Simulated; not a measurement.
## trans-stilbene core with thiolate ends, between Au (111) faces with adatoms

Wanted: the relaxed junction, T(E), conductance and thermopower.

Method: DFT PBE, plane waves, PAW; relaxation of a junction, electrodes held but for their tips, in the first sound run; inputs show where later runs differ.

**1. Starting point**

The cell holds 73 atoms: 47 Au, 2 S, 14 C and 10 H. Cell: a = 8.825 Å, b = 8.825 Å, c = 28.684 Å, α = 90.0°, β = 90.0°, γ = 60.0°. Electrodes: Au (111) 3x3 face with an adatom; the apex atoms were set 14.610 Å apart; the free molecule is Sc1ccc(/C=C/c2ccc(S)cc2)cc1. Regions: lower lead, 28 atoms (28 Au); bridge, 26 atoms (2 S, 14 C and 10 H); upper lead, 19 atoms (19 Au). The structure is stacked along c, and the current runs across the ab planes.

**2. Relaxation of the scattering region**

The bridge and the electrodes' tips relax, while 45 atoms stay at the lead's spacing, so that the ends still repeat as a lead.

File input.yaml:

```yaml
crystal:
  lattice:
    - [8.8246926292, 0.0, 0.0]
    - [4.4123463146, 7.6424079975, 0.0]
    - [0.0, 0.0, 28.6842742284]
  atoms:
    - { symbol: Au, position: [0.833333333, 0.833333333, 0.0] }
    - { symbol: Au, position: [0.833333333, 0.166666667, 0.0] }
    - { symbol: Au, position: [0.833333333, 0.5, 0.0] }
    - { symbol: Au, position: [0.166666667, 0.833333333, 0.0] }
    - { symbol: Au, position: [0.166666667, 0.166666667, 0.0] }
    - { symbol: Au, position: [0.166666667, 0.5, 0.0] }
    - { symbol: Au, position: [0.5, 0.833333333, 0.0] }
    - { symbol: Au, position: [0.5, 0.166666667, 0.0] }
    - { symbol: Au, position: [0.5, 0.5, 0.0] }
    - { symbol: Au, position: [0.944444444, 0.944444444, 0.083731493] }
    - { symbol: Au, position: [0.944444444, 0.277777778, 0.083731493] }
    - { symbol: Au, position: [0.944444444, 0.611111111, 0.083731493] }
    - { symbol: Au, position: [0.277777778, 0.944444444, 0.083731493] }
    - { symbol: Au, position: [0.277777778, 0.277777778, 0.083731493] }
    - { symbol: Au, position: [0.277777778, 0.611111111, 0.083731493] }
    - { symbol: Au, position: [0.611111111, 0.944444444, 0.083731493] }
    - { symbol: Au, position: [0.611111111, 0.277777778, 0.083731493] }
    - { symbol: Au, position: [0.611111111, 0.611111111, 0.083731493] }
    - { symbol: Au, position: [0.055555556, 0.055555556, 0.167462987] }
    - { symbol: Au, position: [0.055555556, 0.388888889, 0.167462987] }
    - { symbol: Au, position: [0.055555556, 0.722222222, 0.167462987] }
    - { symbol: Au, position: [0.388888889, 0.055555556, 0.167462987] }
    - { symbol: Au, position: [0.388888889, 0.388888889, 0.167462987] }
    - { symbol: Au, position: [0.388888889, 0.722222222, 0.167462987] }
    - { symbol: Au, position: [0.722222222, 0.055555556, 0.167462987] }
    - { symbol: Au, position: [0.722222222, 0.388888889, 0.167462987] }
    - { symbol: Au, position: [0.722222222, 0.722222222, 0.167462987] }
    - { symbol: Au, position: [0.5, 0.5, 0.245333276] }
    - { symbol: S, position: [0.346328913, 0.390614124, 0.285520364] }
    - { symbol: C, position: [0.398368004, 0.429234098, 0.34258531] }
    - { symbol: C, position: [0.563202794, 0.406839839, 0.352548368] }
    - { symbol: C, position: [0.60284477, 0.43684456, 0.397638048] }
    - { symbol: C, position: [0.479113919, 0.487579345, 0.433478688] }
    - { symbol: C, position: [0.313673179, 0.510965646, 0.423149578] }
    - { symbol: C, position: [0.273929003, 0.481049139, 0.378065235] }
    - { symbol: C, position: [0.524868372, 0.521306372, 0.480089791] }
    - { symbol: C, position: [0.475134066, 0.47869172, 0.519910098] }
    - { symbol: C, position: [0.520888663, 0.51241847, 0.566521223] }
    - { symbol: C, position: [0.397158306, 0.56315192, 0.602361935] }
    - { symbol: C, position: [0.436800451, 0.593156159, 0.647451646] }
    - { symbol: C, position: [0.601634878, 0.570762858, 0.657414657] }
    - { symbol: C, position: [0.726073376, 0.518949204, 0.621934657] }
    - { symbol: C, position: [0.686329085, 0.489033066, 0.576850287] }
    - { symbol: S, position: [0.653674074, 0.609382514, 0.714479627] }
    - { symbol: H, position: [0.662692353, 0.365464881, 0.325588351] }
    - { symbol: H, position: [0.732156409, 0.418568439, 0.404560718] }
    - { symbol: H, position: [0.213188164, 0.553992982, 0.449891293] }
    - { symbol: H, position: [0.144711363, 0.499444557, 0.370982787] }
    - { symbol: H, position: [0.60436718, 0.583736055, 0.480673616] }
    - { symbol: H, position: [0.39563544, 0.416261911, 0.51932625] }
    - { symbol: H, position: [0.267846939, 0.581427303, 0.595439304] }
    - { symbol: H, position: [0.33731129, 0.634529977, 0.674411724] }
    - { symbol: H, position: [0.855290743, 0.500554518, 0.629017064] }
    - { symbol: H, position: [0.786813726, 0.446006796, 0.550108517] }
    - { symbol: Au, position: [0.5, 0.5, 0.754666724] }
    - { symbol: Au, position: [0.277777778, 0.277777778, 0.832537013] }
    - { symbol: Au, position: [0.277777778, 0.611111111, 0.832537013] }
    - { symbol: Au, position: [0.277777778, 0.944444444, 0.832537013] }
    - { symbol: Au, position: [0.611111111, 0.277777778, 0.832537013] }
    - { symbol: Au, position: [0.611111111, 0.611111111, 0.832537013] }
    - { symbol: Au, position: [0.611111111, 0.944444444, 0.832537013] }
    - { symbol: Au, position: [0.944444444, 0.277777778, 0.832537013] }
    - { symbol: Au, position: [0.944444444, 0.611111111, 0.832537013] }
    - { symbol: Au, position: [0.944444444, 0.944444444, 0.832537013] }
    - { symbol: Au, position: [0.388888889, 0.388888889, 0.916268507] }
    - { symbol: Au, position: [0.388888889, 0.722222222, 0.916268507] }
    - { symbol: Au, position: [0.388888889, 0.055555556, 0.916268507] }
    - { symbol: Au, position: [0.722222222, 0.388888889, 0.916268507] }
    - { symbol: Au, position: [0.722222222, 0.722222222, 0.916268507] }
    - { symbol: Au, position: [0.722222222, 0.055555556, 0.916268507] }
    - { symbol: Au, position: [0.055555556, 0.388888889, 0.916268507] }
    - { symbol: Au, position: [0.055555556, 0.722222222, 0.916268507] }
    - { symbol: Au, position: [0.055555556, 0.055555556, 0.916268507] }
kpoints:
  mp_grid: { grid: [2, 2, 1] }
scf:
  occupations: { method: fermi_dirac, width: 0.1 }
hamiltonian:
  xc: pbe
relax:
  constraints:
    - { sites: [0, 1, 2, 3, 4, 5, 6, 7, 8, 9, 10, 11, 12, 13, 14, 15, 16, 17, 18, 19, 20, 21, 22, 23, 24, 25, 26, 55, 56, 57, 58, 59, 60, 61, 62, 63, 64, 65, 66, 67, 68, 69, 70, 71, 72] }
  f_tol: 0.05
  max_steps: 35
```

Command:

```console
$ dft run input.yaml --threads 16 --pin off --max-ram 61440MiB --backend cuda --events-out ev --progress --plain --runs-dir out --max-vram 78GiB
```

Numbers of over 12 decimals in the logs are rounded to 6 here.

Log:

```text
Warning: the atoms were moved onto the symmetric positions of the space group found under crystal.symmetry.tolerance 1.0e-5 (fractional; no operation is sought that the atoms, as they stand in a round, miss by more than twice it, and no atom is moved by as much as it), and the run uses the moved positions. Before a round's move an operation carried an atom to 3.28e-5 Å from where it should land, the largest such dist [...]
Engine: dft, aarch64-unknown-linux-gnu
Pseudopotentials: kind: paw
Pseudopotential: Au, paw, valence charge 19, recommended cutoff 420 eV (normal), Au.paw
Pseudopotential: S, paw, valence charge 6, recommended cutoff 420 eV (normal), S.paw
Pseudopotential: C, paw, valence charge 4, recommended cutoff 420 eV (normal), C.paw
Pseudopotential: H, paw, valence charge 1, recommended cutoff 420 eV (normal), H.paw
Functional definition: PBE
  parameter kappa = 0.804
  parameter beta = 0.066725
  exchange = pbe_x(kappa = kappa, mu = beta*pi^2/3)
  correlation = pbe_c(beta = beta)
device memory: the entry about to start is reckoned to put 21.4 GiB on a device that reports 160.7 GiB free (of which the cap on the GPU budget leaves the run 78.0 GiB)
GPU FFT provider: cuFFT
GPU libraries: cuBLAS 13.8.1, cuFFT 12.4.0, cuSOLVER 12.3.2
GPU matrix products: emulated (plane waves: as basis.precision tells), large ones in fixed point in workspaces of 1.00 GiB
Crystal: 73 atoms, lattice volume = 1934.522 Å³
Basis set: ecut = 420 eV, 37841 PW (Γ), exchange–correlation on 120×120×384 points (8 copies of the dense FFT grid, shifted against one another)
Bands: 583, of which v1, the nominal top of the filled ones, is band 486 counted from 1 (485 counted from 0)
Symmetry: 2 space group operations
Space group: P-1 (ITA 2), of the structure as read, at distance tolerance 1.2e-4 Å
k-points: 4
Non-local potential: Au, projectors of the file, l = 0: 3, l = 1: 2, l = 2: 2, l = 3: 1
Non-local potential: S, projectors of the file, l = 0: 2, l = 1: 2, l = 2: 2
Non-local potential: C, projectors of the file, l = 0: 2, l = 1: 2, l = 2: 1
Non-local potential: H, projectors of the file, l = 0: 2, l = 1: 1
PAW form: soft (Blöchl's): semilocal exchange-correlation on the pseudo side does not see the compensation charge
PAW one-centre angular grid: Au, 590 points (default); XC on 64 Gauss nodes
PAW one-centre angular grid: S, 110 points (default); XC on 64 Gauss nodes
PAW one-centre angular grid: C, 110 points (default); XC on 64 Gauss nodes
PAW one-centre angular grid: H, 110 points (default); XC on 64 Gauss nodes
Initial density: superposition of atomic densities (neutral atoms: chi_scale 0, normalization atom), corrected by the library's trained network
Initial wavefunctions: pseudopotential atomic-orbital guess
GPU buffer pool allocated for 691200 grid points (all kernels)
GPU transforms: local potential and band sums: pruned to the plane-wave sphere, on 60×60×192
Functional: x = pbe(κ = 0.804, μ = 0.219515), c = pbe(β = 0.066725)
SCF iter   1: F=—  HF=-623485.169535 eV  |F-HF|=—  |Δ(HF+E_count)|=         —  Δρ=4.26e-3  dr2=6.34e0  ethr=1.77e-3  ⟨swp⟩=6.0  Hψ=8838  notcnv=0  defer=82
preconditioner: auto → LDOS  [metal: Δε(μ)=0.010 eV  Ē_g=8.843 eV  σ=0.100 eV  W_gap=0.02  n_scr=472 (ndim 8)  ℏωp=20.6 eV  f_vac=0.423  D(μ)=34.64/eV (n_scr^D=214)  β→1.0]
SCF iter   2: F=—  HF=-623484.983237 eV  |F-HF|=—  |Δ(HF+E_count)|=   1.86e-1  Δρ=3.96e-3  dr2=1.68e0  ethr=6.53e-4  ⟨swp⟩=2.0  Hψ=3218  notcnv=0  defer=253
SCF iter   3: F=—  HF=-623484.863677 eV  |F-HF|=—  |Δ(HF+E_count)|=   1.20e-1  Δρ=9.78e-4  dr2=2.78e-1  ethr=1.73e-4  ⟨swp⟩=2.2  Hψ=4192  notcnv=0  defer=254
SCF iter   4: F=—  HF=-623484.851136 eV  |F-HF|=—  |Δ(HF+E_count)|=   1.25e-2  Δρ=4.09e-4  dr2=1.84e-2  ethr=2.86e-5  ⟨swp⟩=1.0  Hψ=2374  notcnv=0  defer=252
SCF iter   5: F=—  HF=-623484.860613 eV  |F-HF|=—  |Δ(HF+E_count)|=   9.48e-3  Δρ=2.23e-4  dr2=7.14e-3  ethr=1.89e-6  ⟨swp⟩=2.0  Hψ=3358  notcnv=0  defer=252
SCF iter   6: F=—  HF=-623484.860027 eV  |F-HF|=—  |Δ(HF+E_count)|=   5.86e-4  Δρ=1.29e-4  dr2=6.57e-4  ethr=7.36e-7  ⟨swp⟩=2.0  Hψ=3241  notcnv=0  defer=252
SCF iter   7: F=—  HF=-623484.859902 eV  |F-HF|=—  |Δ(HF+E_count)|=   1.25e-4  Δρ=3.00e-5  dr2=8.95e-5  ethr=6.77e-8  ⟨swp⟩=2.0  Hψ=3253  notcnv=0  defer=252
SCF iter   8: F=-623484.859892 eV  HF=-623484.859896 eV  |F-HF|=4.17e-6  |Δ(HF+E_count)|=   5.40e-6  Δρ=1.08e-5  dr2=5.37e-6  ethr=6.44e-9  ⟨swp⟩=3.0  Hψ=5499  notcnv=0
SCF 1 converged in 8 iterations: F = -623484.859892 eV  dr2 = 5.37e-6
  greatest PAW one-centre occupation: 1.000 electrons in one spin orbital (limit 2), on the Au atom at site 58 (counted from 0), in its partial waves of l = 0
relax step   1: F+E_penalty+E_count = -623484.85989207 eV  Δ(F+E_penalty+E_count) = +0.000e0 eV  max|allowed force component| = 9.325e-1 eV/Å  Δτ_max = 0.0000 Å  (8 SCF iters, dr2 threshold 6.25e-5 eV, accepted)
device memory: the entry about to start is reckoned to put 20.1 GiB (of the 21.4 GiB reckoned in all, the device holds 1.3 GiB already) on a device that reports 159.3 GiB free (of which the cap on the GPU budget leaves the run 76.6 GiB)
GPU FFT provider: cuFFT
GPU libraries: cuBLAS 13.8.1, cuFFT 12.4.0, cuSOLVER 12.3.2
GPU matrix products: emulated (plane waves: as basis.precision tells), large ones in fixed point in workspaces of 1.00 GiB
Initial density: handed on by an earlier stage of this run
Initial wavefunctions: those handed on with the density
GPU buffer pool allocated for 691200 grid points (all kernels)
GPU transforms: local potential and band sums: pruned to the plane-wave sphere, on 60×60×192
iter 1 solved again at ethr=3.96e-5 eV; its pass at ethr=3.10e-3 eV (dr2=3.85e-1 eV) is discarded
SCF iter   1: F=—  HF=-623485.106540 eV  |F-HF|=—  |Δ(HF+E_count)|=         —  Δρ=4.82e-3  dr2=3.21e-1  ethr=3.96e-5  ⟨swp⟩=2.0  Hψ=8403  notcnv=0  defer=265
preconditioner: auto → LDOS  [metal: Δε(μ)=0.062 eV  Ē_g=8.969 eV  σ=0.100 eV  W_gap=0.15  n_scr=472 (ndim 8)  ℏωp=20.6 eV  f_vac=0.424  D(μ)=32.08/eV (n_scr^D=176)  β→1.0]
SCF iter   2: F=—  HF=-623485.078456 eV  |F-HF|=—  |Δ(HF+E_count)|=   2.81e-2  Δρ=1.93e-3  dr2=1.14e-1  ethr=3.30e-5  ⟨swp⟩=2.2  Hψ=3984  notcnv=0  defer=265
SCF iter   3: F=—  HF=-623485.062430 eV  |F-HF|=—  |Δ(HF+E_count)|=   1.60e-2  Δρ=6.22e-4  dr2=1.22e-2  ethr=1.17e-5  ⟨swp⟩=2.0  Hψ=3874  notcnv=0  defer=265
SCF iter   4: F=—  HF=-623485.050744 eV  |F-HF|=—  |Δ(HF+E_count)|=   1.17e-2  Δρ=1.61e-4  dr2=8.38e-4  ethr=1.26e-6  ⟨swp⟩=2.0  Hψ=3708  notcnv=0  defer=265
[...]
atom   2  Au    -0.00952829    -0.00125455    -0.00154007
  atom   3  Au     0.00718707     0.00125768     0.00299652
  atom   4  Au     0.00952829     0.00125455     0.00154007
  atom   5  Au     0.02574892    -0.01685029     0.01422520
  atom   6  Au    -0.00718707    -0.00125768    -0.00299652
  atom   7  Au     0.01199998     0.03383441     0.00142434
  atom   8  Au    -0.01199998    -0.03383441    -0.00142434
  atom   9  Au     0.00000000     0.00000000     0.00000000
  atom  10  Au    -0.00570547     0.01221159    -0.24760423
  atom  11  Au    -0.06436912     0.03189958    -0.18271085
  atom  12  Au    -0.01780138     0.00215041    -0.22942712
  atom  13  Au    -0.01733937    -0.07293015    -0.16044665
  atom  14  Au     0.06147940     0.05366258    -0.14944490
  atom  15  Au     0.01868824    -0.01058550    -0.26959091
  atom  16  Au     0.02474385    -0.02257521    -0.20314565
  atom  17  Au     0.01164460     0.01090917    -0.31579910
  atom  18  Au    -0.00315523    -0.01099589    -0.34047876
  atom  19  Au     0.00598791    -0.02062767     0.08158307
  atom  20  Au     0.01846574    -0.00193633     0.09680745
  atom  21  Au    -0.14230320     0.09975162     0.05766731
  atom  22  Au    -0.00558673    -0.00043625     0.10978749
  atom  23  Au    -0.54895157    -0.40081879    -0.32331468
  atom  24  Au     0.11612635     0.51605647    -0.07168277
  atom  25  Au     0.00316058    -0.09739534     0.13720098
  atom  26  Au     0.37975819    -0.11788474     0.30942512
  atom  27  Au     0.05459571     0.03225862     0.15743177
  atom  28  Au    -0.00724198     0.00356011     0.00681227
  atom  29  S      0.01743480    -0.00279725     0.00321328
  atom  30  C     -0.00530987    -0.01950338    -0.00517512
  atom  31  C     -0.00469092     0.01389078     0.00700386
  atom  32  C     -0.01424152     0.01260901    -0.00292874
  atom  33  C     -0.00023888     0.00285157     0.00032409
  atom  34  C      0.01195730    -0.00987243    -0.00267171
  atom  35  C      0.01572265    -0.00521967     0.00777484
  atom  36  C     -0.01102502     0.01052265    -0.00418659
  atom  37  C      0.01102502    -0.01052265     0.00418659
  atom  38  C      0.00023888    -0.00285157    -0.00032409
  atom  39  C      0.01424152    -0.01260901     0.00292874
  atom  40  C      0.00469092    -0.01389078    -0.00700386
[...]
atom  62  Au     0.14230320    -0.09975162    -0.05766731
  atom  63  Au    -0.01846574     0.00193633    -0.09680745
  atom  64  Au    -0.00598791     0.02062767    -0.08158307
  atom  65  Au     0.00315523     0.01099589     0.34047876
  atom  66  Au    -0.01164460    -0.01090917     0.31579910
  atom  67  Au    -0.02474385     0.02257521     0.20314565
  atom  68  Au    -0.01868824     0.01058550     0.26959091
  atom  69  Au    -0.06147940    -0.05366258     0.14944490
  atom  70  Au     0.01733937     0.07293015     0.16044665
  atom  71  Au     0.01780138    -0.00215041     0.22942712
  atom  72  Au     0.06436912    -0.03189958     0.18271085
  atom  73  Au     0.00570547    -0.01221159     0.24760423
  max |Σ_I F_I| component: 6.38e-16 eV/Å
--- Relaxed structure (23 steps of the walk, 23 accepted, 0 SCFs on fresh bases) ---
  F+E_penalty+E_count = -623485.41379509 eV   max|allowed force component| = 1.953e-2 eV/Å
  atoms:
    - { symbol: Au, position: [0.833333, 0.833333333, 8.55480115669692e-19] }
    - { symbol: Au, position: [0.833333333, 0.166667, 8.55480115669692e-19] }
    - { symbol: Au, position: [0.833333, 0.5, 8.55480115669692e-19] }
    - { symbol: Au, position: [0.166667, 0.833333333, 8.55480115669692e-19] }
    - { symbol: Au, position: [0.166667, 0.166667, 8.55480115669692e-19] }
    - { symbol: Au, position: [0.166667, 0.5, 8.55480115669692e-19] }
    - { symbol: Au, position: [0.5, 0.833333333, 8.55480115669692e-19] }
    - { symbol: Au, position: [0.5, 0.166667, 8.55480115669692e-19] }
    - { symbol: Au, position: [0.500000, 0.5, 8.55480115669692e-19] }
    - { symbol: Au, position: [0.944444, 0.944444444, 0.083731] }
    - { symbol: Au, position: [0.944444, 0.277778, 0.083731] }
    - { symbol: Au, position: [0.944444, 0.611111, 0.083731] }
    - { symbol: Au, position: [0.277778, 0.944444444, 0.083731] }
    - { symbol: Au, position: [0.277778, 0.277778, 0.083731] }
    - { symbol: Au, position: [0.277777778, 0.611111, 0.083731] }
    - { symbol: Au, position: [0.611111, 0.944444444, 0.083731] }
    - { symbol: Au, position: [0.611111, 0.277778, 0.083731] }
    - { symbol: Au, position: [0.611111111, 0.611111, 0.083731] }
    - { symbol: Au, position: [0.055556, 0.055556, 0.167463] }
    - { symbol: Au, position: [0.055556, 0.388888889, 0.167463] }
    - { symbol: Au, position: [0.055556, 0.722222222, 0.167463] }
    - { symbol: Au, position: [0.388889, 0.055556, 0.167463] }
    - { symbol: Au, position: [0.388889, 0.388888889, 0.167463] }
    - { symbol: Au, position: [0.388889, 0.722222222, 0.167463] }
    - { symbol: Au, position: [0.722222, 0.055556, 0.167463] }
    - { symbol: Au, position: [0.722222, 0.388888889, 0.167463] }
    - { symbol: Au, position: [0.722222, 0.722222222, 0.167463] }
    - { symbol: Au, position: [0.500195, 0.495051, 0.241554] }
    - { symbol: S, position: [0.257444, 0.562080, 0.287505] }
    - { symbol: C, position: [0.338826, 0.513422, 0.343810] }
    - { symbol: C, position: [0.515520, 0.390593, 0.353569] }
    - { symbol: C, position: [0.577808, 0.368343, 0.398591] }
    - { symbol: C, position: [0.467044, 0.466327, 0.435814] }
    - { symbol: C, position: [0.287334, 0.579985, 0.426112] }
    - { symbol: C, position: [0.224156, 0.603099, 0.381194] }
    - { symbol: C, position: [0.542167, 0.450153, 0.481062] }
    - { symbol: C, position: [0.457833, 0.549847, 0.518938] }
    - { symbol: C, position: [0.532956, 0.533673, 0.564186] }
    - { symbol: C, position: [0.422192, 0.631657, 0.601409] }
    - { symbol: C, position: [0.484480, 0.609407, 0.646431] }
    - { symbol: C, position: [0.661174, 0.486578, 0.656190] }
    - { symbol: C, position: [0.775844, 0.396901, 0.618806] }
    - { symbol: C, position: [0.712666, 0.420015, 0.573888] }
    - { symbol: S, position: [0.742556, 0.437920, 0.712495] }
    - { symbol: H, position: [0.602498, 0.315903, 0.324946] }
    - { symbol: H, position: [0.715695, 0.276542, 0.405717] }
    - { symbol: H, position: [0.197001, 0.652810, 0.454261] }
    - { symbol: H, position: [0.086446, 0.694059, 0.373871] }
    - { symbol: H, position: [0.680203, 0.350265, 0.484163] }
    - { symbol: H, position: [0.319797, 0.649735, 0.515837] }
    - { symbol: H, position: [0.284305, 0.723458, 0.594283] }
    - { symbol: H, position: [0.397502, 0.684097, 0.675054] }
    - { symbol: H, position: [0.913554, 0.305941, 0.626129] }
    - { symbol: H, position: [0.802999, 0.347190, 0.545739] }
    - { symbol: Au, position: [0.499805, 0.504949, 0.758446] }
    - { symbol: Au, position: [0.277778, 0.277778, 0.832537013] }
    - { symbol: Au, position: [0.277777778, 0.611111, 0.832537013] }
    - { symbol: Au, position: [0.277778, 0.944444444, 0.832537013] }
    - { symbol: Au, position: [0.611111, 0.277778, 0.832537013] }
    - { symbol: Au, position: [0.611111111, 0.611111, 0.832537013] }
    - { symbol: Au, position: [0.611111, 0.944444444, 0.832537013] }
    - { symbol: Au, position: [0.944444, 0.277778, 0.832537013] }
    - { symbol: Au, position: [0.944444, 0.611111, 0.832537013] }
    - { symbol: Au, position: [0.944444, 0.944444444, 0.832537013] }
    - { symbol: Au, position: [0.388889, 0.388888889, 0.916269] }
    - { symbol: Au, position: [0.388889, 0.722222222, 0.916269] }
    - { symbol: Au, position: [0.388889, 0.055556, 0.916269] }
    - { symbol: Au, position: [0.722222, 0.388888889, 0.916269] }
    - { symbol: Au, position: [0.722222, 0.722222222, 0.916269] }
    - { symbol: Au, position: [0.722222, 0.055556, 0.916269] }
    - { symbol: Au, position: [0.055556, 0.388888889, 0.916269] }
    - { symbol: Au, position: [0.055556, 0.722222222, 0.916269] }
    - { symbol: Au, position: [0.055556, 0.055556, 0.916269] }
[key lines of the parts left out:]
SCF converged after 8 iterations
Free energy (F): -623485.413795 eV
Fermi energy:    6.720538 eV
```

Wall time 30 s (1 × NVIDIA GB200 with 16 threads of Arm Neoverse V2, shared host); peak memory 1.6 GiB; 93 s of CPU time.

This run has no spin polarisation although its electron count is odd.

(Part 1 of 3 ends here.)

[Logs are printed without paths, hosts, clocks, repeated set-up lines and the standing remarks that a program may print on its own settings, such as how far it seeks lower states.]

[Hosts, paths, dates, database ids (printed as entryN), source tags and the programs' standing remarks are cut or masked in the printed files.]
